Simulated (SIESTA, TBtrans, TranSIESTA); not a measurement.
# Transport through 3 cation layers of cubic HfO2(001), half an oxygen layer at either face, between Ni(100) leads, part 3 of 4

How much does the conductance of 3 cation layers of cubic HfO2(001), half an oxygen layer at either face, between Ni(100) leads change when one lead's moments are turned? The current runs along the third cell vector; the first and last atoms are layers of the leads.

SIESTA 5.4.2, TranSIESTA 5.4.2 and TBtrans 5.4.2; LDA, numerical atomic orbitals (SZP), PseudoDojo norm-conserving files converted to PSML; Green functions with half-infinite leads (the session's first sound run).

So far. Step 2 (The electrode): SIESTA lists orbital radii in bohr. The longest on the lead's atoms, 6.13 bohr, is 3.24 Å, so two such orbitals overlap up to 6.49 Å; the nearest atoms of layers two apart are 8.97 Å apart. The projectors of the pseudopotentials let the Hamiltonian reach a little farther than the overlap. Step 3 (Self-consistent junction, 0 V, case parallel): The open region is not held to a fixed charge; it ends 4.5e-4 electron under neutrality, which is small.

**4. Transmission at zero bias, case parallel**

This step: LDA, numerical atomic orbitals (SZP), PseudoDojo norm-conserving files converted to PSML; open system by non-equilibrium Green functions (TBtrans 5.4.2).

T(E) comes from the Green function of the saved Hamiltonian with both leads attached, energy by energy.

TBT.fdf reads:

```
TS.Voltage 0 eV
%block TBT.k
  14 0 0 0.0
  0 14 0 0.0
  0 0 1 0.0
%endblock TBT.k
%block TBT.Contour.line
  from -1.02 eV to 1.02 eV
  delta 0.04 eV
  method mid-rule
%endblock TBT.Contour.line
TBT.T.Bulk true
TBT.DOS.Gf true
TBT.T.Eig 0
TBT.Elecs.Eta 0.0001 eV
%include DEV.fdf
```

Launch:

```
$ OMP_NUM_THREADS=1 mpirun -n 4 tbtrans TBT.fdf > parallel.tbt0.out
```

Log:

```text
[set-up: chosen lines alone; mixer, timer, moment and ruler lines and repeats of a warning are left out throughout]
                           *  WELCOME TO TBtrans  *
reinit: Reading from file TBT.fdf
reinit: System Label: DEV
tbt: Number of transport k-points = 100
tbt: Electronic temperature (reference)             =  300.0000 K
tbt: No applied bias
tbt:           >> Electrodes <<
tbt: >> Left
tbt:   Chemical shift                               =    0.000000 eV
tbt:   Electronic temperature                       =  300.000000 K
tbt:   Electrode self-energy imaginary Eta          =  0.1000E-03 eV
tbt: >> Right
tbt:   Chemical shift                               =    0.000000 eV
tbt:   Electronic temperature                       =  300.000000 K
tbt:   Electrode self-energy imaginary Eta          =  0.1000E-03 eV
ts:              >> TBtrans contour <<
 Left principal cell is perfect!
 Right principal cell is perfect!
Region (19): [A]-device
  [ 9 -- 27 ]
  [ 1 -- 8 ]
  [ 9 -- 14 ]
  [ 28 -- 35 ]
  [ 22 -- 27 ]
Region (5): [TRI] device region
tbt: [memory] sum of electrode and sparse: 8.016 MB
tbt: Estimated file size of DEV.TBT_UP.nc: 8.452 MB
[...]
Currents (ensure entire Fermi function window):
Left -> Right, V [V] / I [A]:  0.00000     V /  0.00000     A
Left -> Right, V [V] / P [W]:  0.00000     V /  0.00000     W
[...]
tbt: Estimated file size of DEV.TBT_DN.nc: 8.452 MB
[...]
Currents (ensure entire Fermi function window):
Left -> Right, V [V] / I [A]:  0.00000     V /  0.00000     A
Left -> Right, V [V] / P [W]:  0.00000     V /  0.00000     W
```

Run time: 4.5 min. Hardware: 4 MPI ranks of Arm Neoverse V2, shared host; peak memory 0.25 GiB.

Numbers from this step:

```
transmission of spin up   : 0.1581
transmission of spin down : 0.1115
open channels, spin up    : 1.657
open channels, spin down  : 4.441
conductance               : 0.1346 G₀
conductance per area      : 8.42e13 S/m²
```

Each spin. Table of transmission by energy, zero at the Fermi level:

| energy (eV) | up | down |
| --- | --- | --- |
| -1.000 | 0.0108 | 0.00451 |
| -0.960 | 0.00745 | 0.00684 |
| -0.880 | 0.00798 | 0.0253 |
| -0.840 | 0.00853 | 0.0267 |
| -0.800 | 0.00901 | 0.0344 |
| -0.720 | 0.00606 | 0.0385 |
| -0.680 | 0.00731 | 0.0299 |
| -0.640 | 0.00790 | 0.0360 |
| -0.560 | 0.0102 | 0.0149 |
| -0.520 | 0.0105 | 0.0286 |
| -0.440 | 0.0211 | 0.0371 |
| -0.400 | 0.0382 | 0.0223 |
| -0.360 | 0.0377 | 0.0212 |
| -0.280 | 0.0772 | 0.0282 |
| -0.240 | 0.0899 | 0.0367 |
| -0.200 | 0.104 | 0.0429 |
| -0.120 | 0.125 | 0.0826 |
| -0.080 | 0.134 | 0.103 |
| -0.040 | 0.146 | 0.115 |
| 0.000 | 0.158 | 0.112 |
| 0.040 | 0.177 | 0.0776 |
| 0.080 | 0.225 | 0.131 |
| 0.120 | 0.278 | 0.126 |
| 0.200 | 0.367 | 0.117 |
| 0.240 | 0.387 | 0.108 |
| 0.280 | 0.409 | 0.121 |
| 0.360 | 0.487 | 0.229 |
| 0.400 | 0.522 | 0.236 |
| 0.440 | 0.520 | 0.284 |
| 0.520 | 0.454 | 0.353 |
| 0.560 | 0.408 | 0.333 |
| 0.640 | 0.266 | 0.197 |
| 0.680 | 0.201 | 0.135 |
| 0.720 | 0.155 | 0.0843 |
| 0.800 | 0.0991 | 0.0659 |
| 0.840 | 0.0946 | 0.0789 |
| 0.880 | 0.0892 | 0.101 |
| 0.960 | 0.0764 | 0.0889 |
| 1.000 | 0.102 | 0.106 |

At the mean Fermi level; k in fractions of b1, b2. Transmission by k, spin up, the first 40 of 100 rows:

```
      k1       k2    weight         t
 -0.4286        0    0.0102   7.64e-4
 -0.3571        0    0.0102  0.004198
 -0.2857        0    0.0102   0.05038
 -0.2143        0    0.0102    0.5056
 -0.1429        0    0.0102    0.9093
-0.07143        0    0.0102    0.4984
       0        0  0.005102    0.3464
     0.5        0  0.005102   5.77e-4
 -0.4286  0.07143    0.0102   8.10e-4
 -0.3571  0.07143    0.0102  0.004557
 -0.2857  0.07143    0.0102   0.04626
 -0.2143  0.07143    0.0102    0.3956
 -0.1429  0.07143    0.0102    0.9828
-0.07143  0.07143    0.0102     0.637
       0  0.07143    0.0102    0.4985
 0.07143  0.07143    0.0102     0.637
  0.1429  0.07143    0.0102    0.9828
  0.2143  0.07143    0.0102    0.3956
  0.2857  0.07143    0.0102   0.04626
  0.3571  0.07143    0.0102  0.004557
  0.4286  0.07143    0.0102   8.10e-4
     0.5  0.07143    0.0102   5.58e-4
 -0.4286   0.1429    0.0102  0.001428
 -0.3571   0.1429    0.0102  0.007816
 -0.2857   0.1429    0.0102   0.04428
 -0.2143   0.1429    0.0102    0.2218
 -0.1429   0.1429    0.0102    0.7615
-0.07143   0.1429    0.0102    0.9817
       0   0.1429    0.0102    0.9086
 0.07143   0.1429    0.0102    0.9817
  0.1429   0.1429    0.0102    0.7615
  0.2143   0.1429    0.0102    0.2218
  0.2857   0.1429    0.0102   0.04428
  0.3571   0.1429    0.0102  0.007816
  0.4286   0.1429    0.0102  0.001428
     0.5   0.1429    0.0102   6.64e-4
 -0.4286   0.2143    0.0102  0.004662
 -0.3571   0.2143    0.0102   0.02409
 -0.2857   0.2143    0.0102   0.05674
 -0.2143   0.2143    0.0102    0.1145
```

Mulliken DOS an atom, spin up over height of the atomic layer and energy from the Fermi level.

Ten even steps from '0' (0.01 states/eV) to '9' (2.53 states/eV), each cell a mean:
```
000204020000
000206020000
000204020000
000201020000
000300030000
000200020000
010200020100
000200020000
000200020000
000100010000
000100010000
000000000000
000000000000
010000000100
110000000111
220000000222
650000000567
980000000899
770000000776
670000000765
470000000744
590000000954
```
Columns: height of the atomic layer (Å) from 7.92 to 24.8 (not evenly spaced); rows upwards: energy from the Fermi level (eV) from -1 to 1.

At the mean Fermi level; k in fractions of b1, b2. Transmission by k, spin down, the first 40 of 100 rows:

| k1 | k2 | weight | t |
| --- | --- | --- | --- |
| -0.4286 | 0 | 0.0102 | 0.001926 |
| -0.3571 | 0 | 0.0102 | 0.003936 |
| -0.2857 | 0 | 0.0102 | 0.01148 |
| -0.2143 | 0 | 0.0102 | 0.08056 |
| -0.1429 | 0 | 0.0102 | 0.793 |
| -0.07143 | 0 | 0.0102 | 0.4826 |
| 0 | 0 | 0.005102 | 0.4664 |
| 0.5 | 0 | 0.005102 | 0.001579 |
| -0.4286 | 0.07143 | 0.0102 | 0.002185 |
| -0.3571 | 0.07143 | 0.0102 | 0.003384 |
| -0.2857 | 0.07143 | 0.0102 | 0.0235 |
| -0.2143 | 0.07143 | 0.0102 | 0.1613 |
| -0.1429 | 0.07143 | 0.0102 | 0.9953 |
| -0.07143 | 0.07143 | 0.0102 | 0.3914 |
| 0 | 0.07143 | 0.0102 | 0.4839 |
| 0.07143 | 0.07143 | 0.0102 | 0.3914 |
| 0.1429 | 0.07143 | 0.0102 | 0.9953 |
| 0.2143 | 0.07143 | 0.0102 | 0.1613 |
| 0.2857 | 0.07143 | 0.0102 | 0.0235 |
| 0.3571 | 0.07143 | 0.0102 | 0.003384 |
| 0.4286 | 0.07143 | 0.0102 | 0.002185 |
| 0.5 | 0.07143 | 0.0102 | 0.001928 |
| -0.4286 | 0.1429 | 0.0102 | 0.002849 |
| -0.3571 | 0.1429 | 0.0102 | 0.009402 |
| -0.2857 | 0.1429 | 0.0102 | 0.03819 |
| -0.2143 | 0.1429 | 0.0102 | 0.01174 |
| -0.1429 | 0.1429 | 0.0102 | 0.2633 |
| -0.07143 | 0.1429 | 0.0102 | 0.994 |
| 0 | 0.1429 | 0.0102 | 0.8006 |
| 0.07143 | 0.1429 | 0.0102 | 0.994 |
| 0.1429 | 0.1429 | 0.0102 | 0.2633 |
| 0.2143 | 0.1429 | 0.0102 | 0.01174 |
| 0.2857 | 0.1429 | 0.0102 | 0.03819 |
| 0.3571 | 0.1429 | 0.0102 | 0.009402 |
| 0.4286 | 0.1429 | 0.0102 | 0.002849 |
| 0.5 | 0.1429 | 0.0102 | 0.002056 |
| -0.4286 | 0.2143 | 0.0102 | 0.01022 |
| -0.3571 | 0.2143 | 0.0102 | 0.04818 |
| -0.2857 | 0.2143 | 0.0102 | 0.137 |
| -0.2143 | 0.2143 | 0.0102 | 0.03062 |

Mulliken DOS an atom, spin down over height of the atomic layer and energy from the Fermi level.

Values in states/eV, 22 rows by 12 columns, each cell a mean:
```
0.23 0.23 0.06 0.40 0.05 0.92 0.05 0.40 0.06 0.23 0.22 0.21
0.23 0.25 0.07 0.66 0.09 1.35 0.09 0.66 0.07 0.25 0.23 0.19
0.22 0.24 0.06 0.48 0.05 0.51 0.05 0.48 0.06 0.24 0.22 0.19
0.25 0.27 0.09 0.69 0.05 0.29 0.05 0.69 0.09 0.27 0.24 0.22
0.30 0.35 0.11 0.92 0.08 0.24 0.08 0.92 0.11 0.35 0.30 0.26
0.25 0.44 0.11 0.97 0.10 0.20 0.10 0.97 0.11 0.44 0.25 0.20
0.30 0.48 0.08 0.58 0.05 0.18 0.05 0.58 0.08 0.48 0.30 0.25
0.77 0.98 0.08 0.61 0.05 0.27 0.05 0.61 0.08 0.98 0.74 0.85
1.35 1.14 0.06 0.23 0.02 0.09 0.02 0.23 0.06 1.15 1.33 1.47
2.65 2.18 0.08 0.26 0.02 0.09 0.02 0.25 0.07 2.02 2.39 2.42
1.82 1.75 0.07 0.27 0.02 0.10 0.02 0.27 0.07 1.77 1.81 1.64
1.43 1.69 0.06 0.24 0.02 0.09 0.02 0.24 0.06 1.70 1.42 1.14
1.31 1.56 0.06 0.18 0.01 0.06 0.01 0.18 0.06 1.56 1.31 1.60
0.98 1.46 0.06 0.13 0.01 0.03 0.01 0.13 0.06 1.46 0.98 1.08
0.98 1.50 0.06 0.13 0.01 0.02 0.01 0.13 0.06 1.49 0.96 1.16
1.13 1.94 0.11 0.23 0.02 0.03 0.02 0.22 0.11 1.92 1.11 1.34
1.22 2.83 0.18 0.73 0.04 0.06 0.04 0.73 0.18 2.73 1.20 1.29
1.06 1.67 0.09 0.19 0.01 0.02 0.02 0.26 0.15 2.19 1.56 1.52
1.05 1.55 0.07 0.16 0.01 0.02 0.02 0.19 0.09 1.74 1.23 1.42
1.17 1.35 0.07 0.13 0.01 0.02 0.01 0.13 0.07 1.35 1.15 1.31
1.16 1.47 0.07 0.11 0.01 0.02 0.01 0.11 0.07 1.48 1.14 1.13
1.06 1.36 0.07 0.08 0.01 0.01 0.01 0.08 0.07 1.36 1.04 0.94
```
Columns: height of the atomic layer (Å) from 7.92 to 24.8 (not evenly spaced); rows upwards: energy from the Fermi level (eV) from -1 to 1.

Each spin. The open channels of the lead by energy, zero at the Fermi level:

| energy (eV) | up | down |
| --- | --- | --- |
| -1.000 | 3.91 | 2.92 |
| -0.920 | 3.97 | 3.45 |
| -0.800 | 4.48 | 3.84 |
| -0.720 | 4.54 | 3.90 |
| -0.600 | 4.91 | 3.85 |
| -0.520 | 3.38 | 3.55 |
| -0.440 | 2.18 | 3.59 |
| -0.320 | 1.70 | 3.59 |
| -0.240 | 1.58 | 3.79 |
| -0.160 | 1.58 | 3.95 |
| -0.040 | 1.58 | 4.19 |
| 0.000 | 1.66 | 4.44 |
| 0.040 | 1.64 | 4.48 |
| 0.160 | 1.72 | 4.05 |
| 0.240 | 1.72 | 2.71 |
| 0.320 | 1.80 | 2.49 |
| 0.440 | 1.72 | 1.58 |
| 0.520 | 1.78 | 1.58 |
| 0.600 | 1.82 | 1.70 |
| 0.720 | 1.86 | 1.74 |
| 0.800 | 1.86 | 1.82 |
| 0.920 | 1.84 | 1.82 |
| 1.000 | 1.88 | 1.82 |

Each spin; device region. The density of states by energy, zero at the Fermi level; read off at these points; values in states/eV:

| energy (eV) | up | down |
| --- | --- | --- |
| -1.000 | 21.6 | 11.8 |
| -0.920 | 15.1 | 12.8 |
| -0.880 | 14.7 | 13.3 |
| -0.800 | 16.9 | 13.1 |
| -0.720 | 17.8 | 13.3 |
| -0.640 | 23.1 | 23.9 |
| -0.600 | 24.7 | 12.6 |
| -0.520 | 17.9 | 21.6 |
| -0.440 | 8.41 | 14.2 |
| -0.360 | 4.55 | 12.8 |
| -0.320 | 4.06 | 12.8 |
| -0.240 | 2.87 | 12.6 |
| -0.160 | 2.64 | 16.7 |
| -0.120 | 2.57 | 14.4 |
| -0.040 | 2.67 | 15.8 |
| 0.000 | 3.07 | 16.2 |
| 0.040 | 2.94 | 17.5 |
| 0.120 | 3.27 | 26.9 |
| 0.160 | 3.40 | 23.0 |
| 0.240 | 3.56 | 11.4 |
| 0.320 | 3.64 | 12.1 |
| 0.360 | 3.92 | 7.33 |
| 0.440 | 4.42 | 5.26 |
| 0.520 | 3.90 | 6.26 |
| 0.600 | 3.99 | 5.73 |
| 0.640 | 3.86 | 5.72 |
| 0.720 | 3.65 | 4.18 |
| 0.800 | 3.70 | 4.00 |
| 0.840 | 8.66 | 4.48 |
| 0.880 | 3.95 | 6.41 |
| 0.920 | 4.21 | 5.09 |
| 1.000 | 4.78 | 4.38 |

The conductance is 0.135 G0. By hand: With G0 = 2e²/h = 77.48 µS, G = 0.135 × 77.48 µS = 10.4 µS, a resistance of 95.9 kΩ a cell. Per area that is a resistance of 0.0119 Ω µm².

**5. The second electrode, moments turned, case antiparallel**

This step: LDA, numerical atomic orbitals (SZP), PseudoDojo norm-conserving files converted to PSML; periodic bulk run (SIESTA 5.4.2).

System of this step: principal layer of the right lead, moments turned. The cell holds 8 atoms: 8 Ni. Cell: a = 3.520 Å, b = 3.520 Å, c = 7.040 Å, α = 90.0°, β = 90.0°, γ = 90.0°. The structure's axis is c.

With opposed moments the two leads differ, so the upper one needs an electrode run of its own, started with the moments turned.

ELECR.fdf reads:

```
SystemLabel ELECR
NumberOfAtoms 8
NumberOfSpecies 3
%block ChemicalSpeciesLabel
  1 28 Ni
  2 8 O
  3 72 Hf
%endblock ChemicalSpeciesLabel
LatticeConstant 1.0 Ang
%block LatticeVectors
  3.520000 0.000000 0.000000
  0.000000 3.520000 0.000000
  0.000000 0.000000 7.040000
%endblock LatticeVectors
AtomicCoordinatesFormat Ang
%block AtomicCoordinatesAndAtomicSpecies
  0.000000 0.000000 0.880000 1
  1.760000 1.760000 0.880000 1
  1.760000 0.000000 2.640000 1
  0.000000 1.760000 2.640000 1
  0.000000 0.000000 4.400000 1
  1.760000 1.760000 4.400000 1
  1.760000 0.000000 6.160000 1
  0.000000 1.760000 6.160000 1
%endblock AtomicCoordinatesAndAtomicSpecies
%block DM.InitSpin
  1 -0.70
  2 -0.70
  3 -0.70
  4 -0.70
  5 -0.70
  6 -0.70
  7 -0.70
  8 -0.70
%endblock DM.InitSpin
XC.Functional LDA
XC.Authors PW92
PAO.BasisSize SZP
PAO.EnergyShift 0.01 Ry
PAO.SplitNorm 0.15
Mesh.Cutoff 300 Ry
ElectronicTemperature 300 K
Spin polarized
MaxSCFIterations 200
SCF.MustConverge true
SCF.DM.Tolerance 0.0001
SCF.H.Tolerance 0.001 eV
SCF.Mixer.Method Pulay
SCF.Mixer.Weight 0.05
SCF.Mixer.History 10
WriteMullikenPop 1
%block kgrid.MonkhorstPack
  8 0 0 0.0
  0 8 0 0.0
  0 0 14 0.0
%endblock kgrid.MonkhorstPack
Diag.ParallelOverK true
TS.HS.Save true
TS.DE.Save true
```

Launch:

```
$ OMP_NUM_THREADS=1 mpirun -n 4 siesta ELECR.fdf > antiparallel.lead2.out
```

Log:

```text
[set-up: chosen lines alone; mixer, timer, moment and ruler lines and repeats of a warning are left out throughout]
                           *  WELCOME TO SIESTA  *
reinit: Reading from file ELECR.fdf
reinit: System Label: ELECR
Semicore shell(s) with  8 electrons included in the valence for Ni
Semicore shell(s) with  8 electrons included in the valence for Hf
# WARNING: This information might be incomplete!
siesta: System type = bulk
initatomlists: Number of atoms, orbitals, and projectors:      8   104   144
redata: Spin configuration                          = collinear
redata: Mesh Cutoff                                 =   300.0000 Ry
redata: Max. number of SCF Iter                     =      200
Total number of electrons:   144.000000
siesta: k-grid: Number of k-points = 488
Attempting to read DM from file... Failed...
InitMesh: MESH = 40 x 40 x 80 = 128000
InitMesh: Mesh cutoff (required, used) =   300.000   356.892 Ry
[...]
iscf     Eharris(eV)        E_KS(eV)     FreeEng(eV)     dDmax    Ef(eV) dHmax(eV)
   scf:    1   -36468.891129   -36475.793203   -36475.822450  0.904034 -1.292676  7.880310
   scf:    2   -36479.496288   -36477.680952   -36477.710983  0.014884 -1.548883  6.953395
   scf:    3   -36486.220676   -36484.148801   -36484.181026  0.096097 -3.423509  0.301366
   scf:    4   -36484.181639   -36484.167566   -36484.199739  0.002732 -3.364309  0.146237
   scf:    5   -36484.191967   -36484.181421   -36484.213499  0.003776 -3.328800  0.018033
   scf:    6   -36484.181476   -36484.181471   -36484.213558  0.000261 -3.334645  0.006870
   scf:    7   -36484.181521   -36484.181495   -36484.213583  0.000497 -3.338069  0.003592
   scf:    8   -36484.181491   -36484.181493   -36484.213581  0.000053 -3.338210  0.004854
   scf:    9   -36484.181497   -36484.181495   -36484.213582  0.000018 -3.338079  0.003983
mix: Pulay -- inversion failed, > SVD [rank/size] 4 / 8
   scf:   10   -36484.181499   -36484.181497   -36484.213584  0.000037 -3.337848  0.002419
   scf:   11   -36484.181498   -36484.181497   -36484.213584  0.000002 -3.337822  0.002326
   scf:   12   -36484.181500   -36484.181499   -36484.213584  0.000027 -3.337211  0.000296
SCF Convergence by DM+H criterion
max |DM_out - DM_in|         :     0.0000272789
max |H_out - H_in|      (eV) :     0.0002962742
SCF cycle converged after 12 iterations
[...]
siesta: E_KS(eV) =           -36484.1815
[...]
Max    0.000001    constrained
[...]
siesta: Final energy (eV):
siesta:  Band Struct. =   -5325.715596
siesta:       Kinetic =   17337.001282
siesta:       Hartree =   10257.147099
siesta:         Edftu =       0.000000
siesta:       Eso     =       0.000000
siesta:    Ext. field =       0.000000
siesta:         Exch. =   -4283.495458
siesta:         Corr. =    -338.905414
siesta:     Bulk bias =       0.000000
siesta:   Exch.-corr. =   -4622.400872
siesta:  Ion-electron =  -38358.135042
siesta:       Ion-ion =  -21097.793965
siesta:       Ekinion =       0.000000
siesta: D3 dispersion =       0.000000
siesta:         Total =  -36484.181499
siesta:         Fermi =      -3.337211
[...]
WARNING: BASIS_ENTHALPY and BASIS_HARRIS_ENTHALPY files are deprecated. They will be removed in future releases.
[...]
Mulliken Atomic Populations:
Atom #   charge [q] valence [e]      Sz [e]  Species
     1     0.000002   17.999998   -0.656514  Ni
     2     0.000002   17.999998   -0.656514  Ni
     3     0.000002   17.999998   -0.656514  Ni
     4     0.000002   17.999998   -0.656514  Ni
     5    -0.000002   18.000002   -0.656512  Ni
     6    -0.000002   18.000002   -0.656512  Ni
     7    -0.000002   18.000002   -0.656512  Ni
     8    -0.000002   18.000002   -0.656512  Ni
-------------------------------------------
 Total     0.000000               -5.252102
[...]
Job completed
Job completed
```

Wall time 27 s (4 MPI ranks); peak memory 0.76 GiB.

This step gave:

```
orbitals : 104
```

Mulliken moment by atom:

```csv
atom,Mulliken moment (μB)
Ni1,-0.656
Ni2,-0.656
Ni3,-0.656
Ni4,-0.656
Ni5,-0.656
Ni6,-0.656
Ni7,-0.656
Ni8,-0.656
```

(Part 3 of 4 ends here.)

[Logs are printed without paths, hosts, clocks, repeated set-up lines and the standing remarks that a program may print on its own settings, such as how far it seeks lower states.]

[Hosts, paths, dates, database ids (printed as entryN), source tags and the programs' standing remarks are cut or masked in the printed files.]

[The hand estimate by Mott's formula is printed only where it lies within 25 % of the full integral.]
